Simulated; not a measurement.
# Simulated STM of W(110)-(rectangular two-atom cell)-Tl surface alloy

What would an STM show on W(110)-(rectangular two-atom cell)-Tl surface alloy at several biases?

Program: an electronic-structure code. Level of theory: plane-wave DFT, r2SCAN, built-in PAW, in the first sound run; inputs show where later runs differ. Results are calculated unless marked as measured.

## Step 1: The starting structure

The cell holds 8 atoms: 7 W and 1 Tl. Its edges and angles: a = 4.469 Å, b = 3.160 Å, c = 24.003 Å, α = 90.0°, β = 90.0°, γ = 90.0°. Vacuum lies along c.

## Step 2: Relaxation

The structure is relaxed first, because levels and dipoles at a surface follow the positions of the outer atoms.

Contents of input.yaml:

```yaml
crystal:
  lattice:
    - [4.4689148571, 0.0, 0.0]
    - [0.0, 3.16, 0.0]
    - [0.0, 0.0, 24.0033722856]
  atoms:
    - { symbol: W, position: [0.0, 0.0, 0.354116909] }
    - { symbol: W, position: [0.5, 0.5, 0.354116909] }
    - { symbol: W, position: [0.0, 0.5, 0.4472062217] }
    - { symbol: W, position: [0.5, 0.0, 0.4472062217] }
    - { symbol: W, position: [0.0, 0.0, 0.5402955344] }
    - { symbol: W, position: [0.5, 0.5, 0.5402955344] }
    - { symbol: W, position: [0.0, 0.5, 0.6333848471] }
    - { symbol: Tl, position: [0.5, 0.0, 0.645883091] }
kpoints:
  mp_grid: { grid: [6, 9, 1] }
hamiltonian:
  xc: r2scan
scf:
  occupations: { method: fermi_dirac, width: 0.1 }
  convergence: { dr2_threshold: 1.0e-08 }
efield:
  axis: 3
  dipole_correction: true
  ramp_position: 0.97
  ramp_width: 0.06
relax:
  f_tol: 0.015
  max_steps: 90
  constraints: [{ sites: [0, 1, 2, 3] }]
output:
  write_potential: true
  write_density: true
  volumetric_format: npy
```

Run with:

```sh
$ dft run input.yaml --threads 4 --pin off --max-ram 6144MiB --backend cpu --events-out ev --progress --plain --runs-dir out
```

Numbers of over 12 decimals in the logs are rounded to 6 here.

The log of the run:

```text
Engine: dft, aarch64-unknown-linux-gnu
Pseudopotentials: kind: paw
Pseudopotential: W, paw, valence charge 14, recommended cutoff 500 eV (meta_gga), W.paw
Pseudopotential: Tl, paw, valence charge 13, recommended cutoff 500 eV (meta_gga), Tl.paw
Functional definition: r2SCAN
  parameter k0 = 0.174
  parameter k1 = 0.065
  parameter a1 = 4.9479
  exchange = r2scan_x(k0 = k0, k1 = k1, a1 = a1)
  correlation = r2scan_c
Crystal: 8 atoms, lattice volume = 338.970 Å³
Basis set: ecut = 500 eV, 8549 PW (Γ), exchange–correlation on 144×96×720 points (64 copies of the dense FFT grid, shifted against one another)
Bands: 67, of which v1, the nominal top of the filled ones, is band 56 counted from 1 (55 counted from 0)
Symmetry: 4 space group operations
Space group: Pmm2 (ITA 25), of the structure as read, at distance tolerance 7.0e-5 Å
k-points: 20 of 54
Non-local potential: W, projectors of the file, l = 0: 3, l = 1: 2, l = 2: 2, l = 3: 1
Non-local potential: Tl, projectors of the file, l = 0: 2, l = 1: 2, l = 2: 2, l = 3: 1
PAW form: soft (Blöchl's): semilocal exchange-correlation on the pseudo side does not see the compensation charge
PAW frozen core: W, regenerated for the run's functional (the file was generated under x = pbe(κ = 0.804, μ = 0.219515), c = pbe(β = 0.066725))
PAW frozen core: Tl, regenerated for the run's functional (the file was generated under x = pbe(κ = 0.804, μ = 0.219515), c = pbe(β = 0.066725))
PAW one-centre angular grid: W, 590 points (default); XC on 160 Gauss nodes
PAW one-centre angular grid: Tl, 590 points (default); XC on 160 Gauss nodes
Initial density: superposition of atomic densities (neutral atoms: chi_scale 0, normalization atom), corrected by the library's trained network
Initial wavefunctions: pseudopotential atomic-orbital guess
Functional: x = r2scan, c = r2scan; τ floored in thin density (d = 2e-4 eV/Å³)
SCF iter   1: F=—  HF=-84232.935469 eV  |F-HF|=—  |Δ(HF+E_count)|=         —  Δρ=9.19e-3  dr2=2.14e0  dr2_τ=3.70e-1  ethr=1.77e-3  p=0.063 e·Å  D=3.35e-2 V/Å  ΔV_dip=-0.80 eV  dr2_dipole=1.48e-1  V_vac-E_F(+/−)=4.47/5.27 eV  ⟨swp⟩=9.2  Hψ=6513  notcnv=0
efield: sawtooth ramp at fractional position 0.9700 (set: `efield.ramp_position`, or a place that a band, a saddle search or an elastic batch's reference lends), width 0.0600; the density the first Hamiltonian is built on has a dipole p = 0.063 e·Å; the dipole correction subtracts the counter field D = 3.35e-2 V/Å, which shifts the + side's vacuum level by -0.80 eV against the − side's; the planar-averaged density in the ramp window peaks in size at 2.2e-5 e/Å³
preconditioner: auto → LDOS  [metal: Δε(μ)=0.027 eV  Ē_g=6.649 eV  σ=0.100 eV  W_gap=0.07  n_scr=60 (ndim 8)  ℏωp=15.0 eV  f_vac=0.547  D(μ)=5.32/eV (n_scr^D=26)  β→1.0]
SCF iter   2: F=—  HF=-84232.996306 eV  |F-HF|=—  |Δ(HF+E_count)|=   6.08e-2  Δρ=5.69e-3  dr2=4.60e-1  dr2_τ=5.12e-2  ethr=1.77e-3  p=0.051 e·Å  D=2.72e-2 V/Å  ΔV_dip=-0.65 eV  dr2_dipole=3.79e-2  V_vac-E_F(+/−)=4.26/4.91 eV  ⟨swp⟩=2.8  Hψ=2350  notcnv=0
SCF iter   3: F=—  HF=-84232.970054 eV  |F-HF|=—  |Δ(HF+E_count)|=   2.63e-2  Δρ=1.78e-3  dr2=3.52e-2  dr2_τ=3.89e-3  ethr=4.14e-4  p=0.052 e·Å  D=2.78e-2 V/Å  ΔV_dip=-0.67 eV  dr2_dipole=2.32e-3  V_vac-E_F(+/−)=4.30/4.97 eV  ⟨swp⟩=2.1  Hψ=2111  notcnv=0
SCF iter   4: F=—  HF=-84232.968490 eV  |F-HF|=—  |Δ(HF+E_count)|=   1.56e-3  Δρ=5.87e-4  dr2=4.00e-3  dr2_τ=4.58e-4  ethr=3.17e-5  p=0.055 e·Å  D=2.93e-2 V/Å  ΔV_dip=-0.70 eV  dr2_dipole=6.69e-4  V_vac-E_F(+/−)=4.26/4.96 eV  ⟨swp⟩=2.1  Hψ=1799  notcnv=0
SCF iter   5: F=—  HF=-84232.968718 eV  |F-HF|=—  |Δ(HF+E_count)|=   2.28e-4  Δρ=1.98e-4  dr2=3.64e-4  dr2_τ=6.52e-5  ethr=3.60e-6  p=0.057 e·Å  D=3.03e-2 V/Å  ΔV_dip=-0.73 eV  dr2_dipole=6.42e-5  V_vac-E_F(+/−)=4.22/4.95 eV  ⟨swp⟩=2.3  Hψ=1917  notcnv=0
SCF iter   6: F=—  HF=-84232.968737 eV  |F-HF|=—  |Δ(HF+E_count)|=   1.85e-5  Δρ=4.27e-5  dr2=1.66e-5  dr2_τ=1.42e-6  ethr=3.28e-7  p=0.057 e·Å  D=3.06e-2 V/Å  ΔV_dip=-0.73 eV  dr2_dipole=5.72e-6  V_vac-E_F(+/−)=4.22/4.95 eV  ⟨swp⟩=2.2  Hψ=1994  notcnv=0
SCF iter   7: F=—  HF=-84232.968744 eV  |F-HF|=—  |Δ(HF+E_count)|=   7.25e-6  Δρ=1.83e-5  dr2=2.02e-6  dr2_τ=3.67e-7  ethr=1.50e-8  p=0.058 e·Å  D=3.08e-2 V/Å  ΔV_dip=-0.74 eV  dr2_dipole=4.47e-8  V_vac-E_F(+/−)=4.21/4.95 eV  ⟨swp⟩=2.4  Hψ=2327  notcnv=0
SCF iter   8: F=—  HF=-84232.968850 eV  |F-HF|=—  |Δ(HF+E_count)|=   1.06e-4  Δρ=6.46e-6  dr2=3.54e-7  dr2_τ=5.19e-8  ethr=1.82e-9  p=0.058 e·Å  D=3.08e-2 V/Å  ΔV_dip=-0.74 eV  dr2_dipole=1.57e-8  V_vac-E_F(+/−)=4.21/4.95 eV  ⟨swp⟩=2.6  Hψ=2308  notcnv=0
SCF iter   9: F=—  HF=-84232.968850 eV  |F-HF|=—  |Δ(HF+E_count)|=   4.65e-8  Δρ=1.68e-6  dr2=2.02e-8  dr2_τ=2.25e-9  ethr=3.19e-10  p=0.058 e·Å  D=3.08e-2 V/Å  ΔV_dip=-0.74 eV  dr2_dipole=1.59e-10  V_vac-E_F(+/−)=4.21/4.95 eV  ⟨swp⟩=2.2  Hψ=1921  notcnv=0
SCF iter  10: F=-84232.968850 eV  HF=-84232.968850 eV  |F-HF|=8.88e-10  |Δ(HF+E_count)|=   1.13e-8  Δρ=6.65e-7  dr2=2.89e-9  dr2_τ=1.83e-10  ethr=9.01e-12  p=0.058 e·Å  D=3.08e-2 V/Å  ΔV_dip=-0.74 eV  dr2_dipole=3.67e-10  V_vac-E_F(+/−)=4.21/4.95 eV  ⟨swp⟩=11.8  Hψ=10575  notcnv=0
SCF 1 converged in 10 iterations: F = -84232.968850 eV  dr2 = 2.89e-9
  greatest PAW one-centre occupation: 0.999 electrons in one spin orbital (limit 2), on the W atom at site 0 (counted from 0), in its partial waves of l = 0
relax step   1: F+E_penalty+E_count = -84232.96884995 eV  Δ(F+E_penalty+E_count) = +0.000e0 eV  max|allowed force component| = 1.823e0 eV/Å  Δτ_max = 0.0000 Å  (10 SCF iters, accepted)
Initial density: handed on by an earlier stage of this run
Initial wavefunctions: those handed on with the density
iter 1 solved again at ethr=1.00e-3 eV; its pass at ethr=3.10e-3 eV (dr2=1.11e0 eV) is discarded
SCF iter   1: F=—  HF=-84232.057092 eV  |F-HF|=—  |Δ(HF+E_count)|=         —  Δρ=1.08e-2  dr2=1.10e0  dr2_τ=7.49e0  ethr=1.00e-3  p=0.058 e·Å  D=3.08e-2 V/Å  ΔV_dip=-0.74 eV  dr2_dipole=2.74e-1  V_vac-E_F(+/−)=4.19/4.93 eV  ⟨swp⟩=1.2  Hψ=5602  notcnv=0
efield: sawtooth ramp at fractional position 0.9700 (set: `efield.ramp_position`, or a place that a band, a saddle search or an elastic batch's reference lends), width 0.0600; the density the first Hamiltonian is built on has a dipole p = 0.058 e·Å; the dipole correction subtracts the counter field D = 3.08e-2 V/Å, which shifts the + side's vacuum level by -0.74 eV against the − side's; the planar-averaged density in the ramp window peaks in size at 1.7e-6 e/Å³
[...]
preconditioner: auto → LDOS  [metal: Δε(μ)=0.024 eV  Ē_g=6.575 eV  σ=0.100 eV  W_gap=0.06  n_scr=60 (ndim 8)  ℏωp=15.0 eV  f_vac=0.540  D(μ)=6.46/eV (n_scr^D=32)  β→1.0]
SCF iter   2: F=—  HF=-84233.353978 eV  |F-HF|=—  |Δ(HF+E_count)|=   4.06e-4  Δρ=8.81e-5  dr2=7.70e-5  dr2_τ=4.21e-6  ethr=2.46e-7  p=0.054 e·Å  D=2.87e-2 V/Å  ΔV_dip=-0.69 eV  dr2_dipole=1.36e-5  V_vac-E_F(+/−)=4.27/4.96 eV  ⟨swp⟩=2.5  Hψ=2195  notcnv=0  defer=1
SCF iter   3: F=—  HF=-84233.353967 eV  |F-HF|=—  |Δ(HF+E_count)|=   1.11e-5  Δρ=3.65e-5  dr2=1.57e-5  dr2_τ=9.80e-7  ethr=6.93e-8  p=0.054 e·Å  D=2.86e-2 V/Å  ΔV_dip=-0.69 eV  dr2_dipole=1.65e-6  V_vac-E_F(+/−)=4.27/4.96 eV  ⟨swp⟩=2.8  Hψ=2052  notcnv=0  defer=1
SCF iter   4: F=—  HF=-84233.353966 eV  |F-HF|=—  |Δ(HF+E_count)|=   1.05e-6  Δρ=1.25e-5  dr2=2.04e-6  dr2_τ=4.23e-8  ethr=1.41e-8  p=0.054 e·Å  D=2.86e-2 V/Å  ΔV_dip=-0.69 eV  dr2_dipole=1.67e-7  V_vac-E_F(+/−)=4.27/4.96 eV  ⟨swp⟩=2.2  Hψ=1902  notcnv=0  defer=1
SCF iter   5: F=—  HF=-84233.354069 eV  |F-HF|=—  |Δ(HF+E_count)|=   1.03e-4  Δρ=4.52e-6  dr2=2.52e-7  dr2_τ=9.75e-9  ethr=1.84e-9  p=0.054 e·Å  D=2.86e-2 V/Å  ΔV_dip=-0.69 eV  dr2_dipole=3.37e-9  V_vac-E_F(+/−)=4.27/4.96 eV  ⟨swp⟩=2.0  Hψ=1899  notcnv=0  defer=1
SCF iter   6: F=—  HF=-84233.354069 eV  |F-HF|=—  |Δ(HF+E_count)|=   7.31e-9  Δρ=1.74e-6  dr2=2.24e-8  dr2_τ=7.63e-10  ethr=2.27e-10  p=0.054 e·Å  D=2.86e-2 V/Å  ΔV_dip=-0.69 eV  dr2_dipole=1.64e-10  V_vac-E_F(+/−)=4.27/4.96 eV  ⟨swp⟩=2.0  Hψ=1971  notcnv=0  defer=1
SCF iter   7: F=-84233.354069 eV  HF=-84233.354069 eV  |F-HF|=1.53e-9  |Δ(HF+E_count)|=   7.87e-9  Δρ=6.23e-7  dr2=3.42e-9  dr2_τ=1.44e-10  ethr=9.01e-12  p=0.054 e·Å  D=2.86e-2 V/Å  ΔV_dip=-0.69 eV  dr2_dipole=4.72e-11  V_vac-E_F(+/−)=4.27/4.96 eV  ⟨swp⟩=11.8  Hψ=10566  notcnv=0
SCF 7 converged in 7 iterations: F = -84233.354069 eV  dr2 = 3.42e-9
relax step   7: F+E_penalty+E_count = -84233.35406916 eV  Δ(F+E_penalty+E_count) = -2.432e-5 eV  max|allowed force component| = 6.041e-4 eV/Å  Δτ_max = 0.0021 Å  (7 SCF iters, accepted)
NSCF: frozen V_eff on 20 k-points
the band table was solved once a step of the walk had ended and its energy, with any forces and stress, was formed, with the checks that follow a solve (6197 applications of the Hamiltonian). They found nothing against the state; the energy, forces and stress were not computed again (output.eigenvalues in the input reference)
iter 1 solved again at ethr=3.14e-12 eV; its pass at ethr=3.10e-3 eV (dr2=3.49e-9 eV) is discarded
SCF iter   1: F=—  HF=-84233.354069 eV  |F-HF|=—  |Δ(HF+E_count)|=         —  Δρ=6.23e-7  dr2=3.42e-9  dr2_τ=1.44e-10  ethr=3.14e-12  p=0.054 e·Å  D=2.86e-2 V/Å  ΔV_dip=-0.69 eV  dr2_dipole=4.72e-11  V_vac-E_F(+/−)=4.27/4.96 eV  ⟨swp⟩=2.7  Hψ=6226  notcnv=0
efield: sawtooth ramp at fractional position 0.9700 (kept from the solve that this one continues, or follows in the run), width 0.0600; the density the first Hamiltonian is built on has a dipole p = 0.054 e·Å; the dipole correction subtracts the counter field D = 2.86e-2 V/Å, which shifts the + side's vacuum level by -0.69 eV against the − side's; the planar-averaged density in the ramp window peaks in size at 2.0e-6 e/Å³
preconditioner: auto → LDOS  [metal: Δε(μ)=0.024 eV  Ē_g=6.575 eV  σ=0.100 eV  W_gap=0.06  n_scr=60 (ndim 8)  ℏωp=15.0 eV  f_vac=0.540  D(μ)=6.45/eV (n_scr^D=32)  β→1.0]
SCF iter   2: F=-84233.354069 eV  HF=-84233.354069 eV  |F-HF|=2.02e-9  |Δ(HF+E_count)|=  5.53e-10  Δρ=5.98e-7  dr2=3.22e-9  dr2_τ=1.59e-10  ethr=3.08e-12  p=0.054 e·Å  D=2.86e-2 V/Å  ΔV_dip=-0.69 eV  dr2_dipole=6.87e-12  V_vac-E_F(+/−)=4.27/4.96 eV  ⟨swp⟩=10.4  Hψ=9320  notcnv=0
SCF 8 converged in 2 iterations: F = -84233.354069 eV  dr2 = 3.22e-9
NSCF: frozen V_eff on 20 k-points
the band table was solved once a step of the walk had ended and its energy, with any forces and stress, was formed, with the checks that follow a solve (6110 applications of the Hamiltonian). They found nothing against the state; the energy, forces and stress were not computed again (output.eigenvalues in the input reference)
WARN: The output density's exchange-correlation potential varies sharply where the density is thin. Do not read a vacuum level from v_tot or v_xc, or from such a field of the output density. On a cell that repeats whose density bears no net charge and no dipole along the vacuum's axis use v_es (v_loc + v_h of the components); under efield.dipole_correction with no amplitude use v_es + v_field, which holds any externa [...]
SCF converged after 2 iterations
Free energy (F): -84233.354069 eV
Harris-Foulkes:  -84233.354069 eV  (|F-HF|=2.02e-9)
Internal energy: -84233.147736 eV  (E = F + TS)
E sigma→0 (E₀):  -84233.250902 eV
Entropy (-TS):   -0.206334 eV (-25.792 meV/atom)
Fermi energy:    5.471787 eV
Dipole field:    D = 0.028625 V/Å  (p = 0.053622 e·Å, saw-weighted, corrected)
Work function:   Φ+ = 4.2735 eV   Φ− = 4.9606 eV
Levels:          The Fermi level and band energies are counted from a zero that moves with the ramp; work functions are not
--- Per-component energies (eV) ---
  E_band       = -2367.135466
  E_kinetic    = 3481.528290
  E_local      = -127864.334738  (includes V_loc(G=0)·N_el)
  E_nonlocal   = 330.944990
  E_hartree    = 62380.490748
  E_xc         = -1953.796975
  E_vxc        = -1965.937905  (∫ρ·V_xc dr)
  E_paw        = -70347.348981  (= ΣΔE_a)
  E_vpaw       = -1216.983303  (= ΣTr[D̂ρ^β])
  E_aug_tail   = -0.000343  (compensation charges beyond the density's cutoff)
  E_vtau       = 106.292890  (kinetic-family band-sum trace: ∫τ·v_τ [+ j·A + Jᵃ·Aᵃ] dr)
  E_efield     = 0.000767  (sawtooth field / dipole correction)
  E_vefield    = 0.382262  (∫n·V_field dr)
  E_ewald      = 49742.444386
  E_core_change = -3.075881  (= ΣΔE_core)
  E_smearing   = -0.206334  (= −TS)
  E_closure    = -0.000000  (closes the sum)
  Σ components = -84233.354069   (vs F -84233.354069, Δ=0.00e0)
--- Forces (eV/Å), atoms counted from 1 ---
  atom   1  W      0.00000000     0.00000000     0.61130979
  atom   2  W      0.00000000     0.00000000     0.61858575
  atom   3  W     -0.00000000     0.00000000    -0.93839593
  atom   4  W      0.00000000     0.00000000    -0.29121317
  atom   5  W     -0.00000000     0.00000000     0.00005544
  atom   6  W      0.00000000     0.00000000    -0.00042034
  atom   7  W      0.00000000     0.00000000    -0.00054812
  atom   8  Tl     0.00000000     0.00000000     0.00064102
  max |Σ_I F_I| component: 1.45e-5 eV/Å
--- Band table (eV; the first three rows and the last of 20) ---
  k-point 0: bands = [... 52 lower, 5.1864, 5.2900, 5.4145, 5.8794, 6.5204, 6.7054, 7.0917, 7.1759, ... 7 higher]
  k-point 1: bands = [... 52 lower, 4.8879, 5.1792, 5.3137, 5.6178, 6.1990, 6.6264, 7.0617, 7.4121, ... 7 higher]
  k-point 2: bands = [... 52 lower, 4.4982, 4.5890, 5.1013, 5.6110, 5.9288, 6.0329, 7.0418, 7.3815, ... 7 higher]
  k-point 19: bands = [... 52 lower, 5.1529, 5.3952, 5.4520, 6.0442, 6.2346, 7.3132, 7.6465, 7.6596, ... 7 higher]
--- Relaxed structure (7 steps of the walk, 6 accepted, 0 SCFs on fresh bases) ---
  F+E_penalty+E_count = -84233.35406916 eV   max|allowed force component| = 6.041e-4 eV/Å
  atoms:
    - { symbol: W, position: [0.0, 0.0, 0.354116909] }
    - { symbol: W, position: [0.500000, 0.500000, 0.354116909] }
    - { symbol: W, position: [0.0, 0.500000, 0.4472062217] }
    - { symbol: W, position: [0.500000, 0.0, 0.4472062217] }
    - { symbol: W, position: [0, 0, 0.541174] }
    - { symbol: W, position: [0.500000, 0.500000, 0.540353] }
    - { symbol: W, position: [0, 0.500000, 0.626442] }
    - { symbol: Tl, position: [0.500000, 0, 0.661329] }
```

It took 2.5 min on 4 threads of Arm Neoverse V2, shared host; peak memory 1.7 GiB; 9.6 min of CPU time.

Step by step:

| step | energy less that of the first step (eV) | largest force component (eV/Å) |
| --- | --- | --- |
| 1 | 0.0000 | 1.8230 |
| 2 | -0.2839 | 1.4373 |
| 3 | -0.3825 | 0.1386 |
| 4 | -0.3849 | 0.0543 |
| 5 | -0.3852 | 0.0169 |
| 6 | -0.3852 | 0.0171 |
| 7 | -0.3852 | 0.0006 |

Relaxation step 6 was tried and not accepted.

The run keeps the 4 symmetry operations that it works with, so distortions that break them were not tested.

The atoms that moved most (Å):

| atom | dx | dy | dz | length |
| --- | --- | --- | --- | --- |
| Tl8 | 0.000 | 0.000 | 0.371 | 0.371 |
| W7 | 0.000 | 0.000 | -0.167 | 0.167 |
| W5 | 0.000 | 0.000 | 0.021 | 0.021 |

This step gave:

- energy at zero smearing: -84233.2509 eV
- work function, upper face: 4.273 eV
- work function, lower face: 4.961 eV
- dipole along the normal: 0.05362 e·Å
- step between the vacuum levels: -0.6871 eV

The relaxation took 7 steps and lowered the energy by 0.39 eV; the largest force on the free atoms ends at 6.0e-4 eV/Å.

The work function of the upper face is 4.27 eV.

(Part 1 of 3 ends here.)

[Logs are printed without paths, hosts, clocks, repeated set-up lines and the standing remarks that a program may print on its own settings, such as how far it seeks lower states.]

[Hosts, paths, dates, database ids (printed as entryN), source tags and the programs' standing remarks are cut or masked in the printed files.]
